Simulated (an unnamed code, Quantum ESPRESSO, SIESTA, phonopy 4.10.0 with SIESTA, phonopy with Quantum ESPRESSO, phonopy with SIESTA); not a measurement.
# CdH2 (Fm-3m): converging finite-displacement phonons, part 3 of 3

Which setting is enough for the force constants of CdH2 (Fm-3m)?

Quantum ESPRESSO 7.5; DFT PBE, plane waves, GBRV ultrasoft pseudopotentials (first level; the others are named where they enter).

So far, highest optical zone-centre mode (no LO-TO term) (cm⁻¹): step 5 (force constants by phonopy, Quantum ESPRESSO PBE (own cell)) 634; step 7 (force constants by phonopy, cutoff 600 Ry) 695; step 10 (from forces to phonons, cutoff 80 Ry) 883; step 13 (from forces to phonons, cutoff 150 Ry) 717; step 16 (force constants by phonopy, cutoff 250 Ry) 713.

The structure was built from a prototype and need not be the compound's stable phase.

### 19. Force constants by phonopy, cutoff 400 Ry

Level of this step: DFT PBE, numerical atomic orbitals (DZP), PseudoDojo norm-conserving pseudopotentials converted to PSML (phonopy 4.10.0 with SIESTA).

Input file phonons.py:

```python
import numpy as np
import phonopy

ph = phonopy.load('phonopy_disp.yaml', produce_fc=False, is_nac=False)
f = np.load('forces.npy')
ph.forces = f - f.mean(axis=1, keepdims=True)
ph.produce_force_constants()
ph.symmetrize_force_constants()
ph.run_qpoints([[0, 0, 0]])
print('THz', np.round(ph.qpoints.frequencies[0], 3))
ph.set_irreps([0, 0, 0], degeneracy_tolerance=0.05)
ph.show_irreps()
```

Command:

```
$ python phonons.py
```

Output:

```text
THz [-10.029 -10.029 -10.029  -0.      0.      0.     20.524  20.524  20.524]

-------------------------------
  Irreducible representations
-------------------------------
q-point: [0. 0. 0.]
Point group: m-3m
Point group at q-point: m-3m

Original rotation matrices:

     1         2         3         4         5         6
 --------  --------  --------  --------  --------  --------
  1  0  0  -1  0  0   1  1  1  -1 -1 -1   0  1  0   0 -1  0
  0  1  0   0 -1  0   0  0 -1   0  0  1   1  0  0  -1  0  0
  0  0  1   0  0 -1  -1  0  0   1  0  0  -1 -1 -1   1  1  1

     7         8         9        10        11        12
 --------  --------  --------  --------  --------  --------
[...]
13        14        15        16        17        18
 --------  --------  --------  --------  --------  --------
[...]
37        38        39        40        41        42
[...]
43        44        45        46        47        48
[...]
Transformation matrix:

-0.500  0.000 -0.500
 0.000  0.500  0.500
 0.500  0.500  0.000

[...]
C4        S4       C4^2       sgh       C2        sgd
[...]
C4^2       sgh       C2        sgd       C3        S6
[...]
C2        sgd       C3        S6        C4        S4
[...]
C3        S6        C2        sgd       C3        S6
[...]
C4        S4        C3        S6        C4        S4
[...]
C3        S6        C2        sgd       C3        S6
 --------  --------  --------  --------  --------  --------
[...]
C2        sgd       C3        S6        C4        S4
 --------  --------  --------  --------  --------  --------
[...]
0  0 -1   0  0  1   0  0 -1   0  0  1   0  0 -1   0  0  1
  0 -1  0   0  1  0  -1  0  0   1  0  0   0  1  0   0 -1  0

Character table:

  1 ( -10.029): T1u
    ( 3,   0.0) ( 3, 180.0) ( 1,   0.0) ( 1, 180.0) ( 1, 180.0) ( 1,   0.0)
    ( 1,   0.0) ( 1, 180.0) ( 1, 180.0) ( 1,   0.0) ( 1, 180.0) ( 1,   0.0)
    ( 1, 180.0) ( 1,   0.0) ( 1, 180.0) ( 1,   0.0) ( 0,   0.0) ( 0,   0.0)
[...]
4 (   0.000): T1u
[...]
7 (  20.524): T2g
[...]
( 0,   0.0) ( 0,   0.0) ( 1,   0.0) ( 1,   0.0) ( 0,   0.0) ( 0,   0.0)
    ( 1,   0.0) ( 1,   0.0) ( 0,   0.0) ( 0,   0.0) ( 1, 180.0) ( 1, 180.0)
```

The highest optical mode goes from 634 cm⁻¹ in the first run to 685 cm⁻¹ in the same cell.

### 20. The two compared: Quantum ESPRESSO PBE GBRV ultrasoft 40 (own cell) and SIESTA PBE DZP, grid 400 Ry

Numbers from this step:

```yaml
root_mean_square_difference: 52.85 cm⁻¹
largest_difference: 54.86 cm⁻¹
```

Optical modes, paired by symmetry label. Frequencies side by side, by row:

```
q (reciprocal lattice)  mode  Quantum ESPRESSO PBE GBRV ultrasoft 40 (own cell) (cm⁻¹)  SIESTA PBE DZP, grid 400 Ry (cm⁻¹)
                 0 0 0     1                                                    -279.7                              -334.6
                 0 0 0     2                                                    -279.7                              -334.6
                 0 0 0     3                                                    -279.7                              -334.6
                 0 0 0     7                                                     633.9                               684.6
                 0 0 0     8                                                     633.9                               684.6
                 0 0 0     9                                                     633.9                               684.6
```

The largest difference on the solved modes is 54.9 cm⁻¹, 8.7 % of the first level's highest frequency, on a mode that goes from 280i to 335i cm⁻¹.

### 21. The ladder

Results are set side by side.

Optical modes at the zone centre, no LO-TO term. Levels:

```
                                            level  volume (Å³/atom)  highest (cm⁻¹)  median (cm⁻¹)  lowest optical (cm⁻¹)  imaginary modes
Quantum ESPRESSO PBE GBRV ultrasoft 40 (own cell)             10.96           633.9          177.1                 -279.7                3
                      SIESTA PBE DZP, grid 600 Ry             10.96           694.9            178                 -338.9                3
                       SIESTA PBE DZP, grid 80 Ry             10.96           883.5          174.3                 -534.8                3
                      SIESTA PBE DZP, grid 150 Ry             10.96           717.4            203                 -311.4                3
                      SIESTA PBE DZP, grid 250 Ry             10.96           713.3          185.3                 -342.6                3
                      SIESTA PBE DZP, grid 400 Ry             10.96           684.6            175                 -334.6                3
```

The highest mode spans 633.9 to 883.5 cm⁻¹ over the rows.

### 22. Outcome

| Item | Value |
| --- | --- |
| space group after relaxation | Fm-3m |
| highest and lowest optical mode, Quantum ESPRESSO PBE GBRV ultrasoft 40 (own cell) | 634 and -280 cm⁻¹ |
| highest and lowest optical mode, SIESTA PBE DZP, grid 600 Ry | 695 and -339 cm⁻¹ |
| highest and lowest optical mode, SIESTA PBE DZP, grid 80 Ry | 884 and -535 cm⁻¹ |
| highest and lowest optical mode, SIESTA PBE DZP, grid 150 Ry | 717 and -311 cm⁻¹ |
| highest and lowest optical mode, SIESTA PBE DZP, grid 250 Ry | 713 and -343 cm⁻¹ |
| highest and lowest optical mode, SIESTA PBE DZP, grid 400 Ry | 685 and -335 cm⁻¹ |
| highest optical zone-centre mode (no LO-TO term) (first level) | 633.9 cm⁻¹ |

What this shows: No other member holds the modes within 6 cm⁻¹ of grid 600 Ry; the nearest moves one by 10.2 cm⁻¹, so the series doesn't show convergence. Against the plane-wave reference grid 600 Ry misses by 9.5 % of its highest frequency (root mean square), an offset that the series doesn't resolve (program, basis, potentials). With Quantum ESPRESSO PBE the optical modes of CdH2 at the zone centre run from 280i to 634 cm⁻¹, so the structure is a saddle point at this level. Every level has imaginary modes at the zone centre, so this structure is a saddle point. All members share one cell. These are harmonic frequencies at zero temperature: anharmonic shifts and linewidths and thermal expansion are left out. In a metal the frequencies hang on the k mesh and the smearing, most of all near Kohn anomalies. The structure is a hypothetical one, built on a prototype. The electrons are smeared by 0.1 eV in the forces, which acts like an electron temperature; in a metal or semimetal, modes can move by several per cent with it and with the k mesh.

Measured cost (PBE, CdH2, 3 atoms), on 4 threads of Arm Neoverse V1, shared host:

| program | run | k-mesh | cutoff | basis | supercell | runs | wall time |
| --- | --- | --- | --- | --- | --- | --- | --- |
| unnamed code | SCF | 6×6×6 | 420 eV | – | – | 1 | 0.89 s |

[Host names and launcher messages were left out of these logs when they were recorded.]

[Logs are printed without paths, hosts, clocks, repeated set-up lines and the standing remarks that a program may print on its own settings, such as how far it seeks lower states.]

[Hosts, paths, dates, database ids (printed as entryN), source tags and the programs' standing remarks are cut or masked in the printed files.]
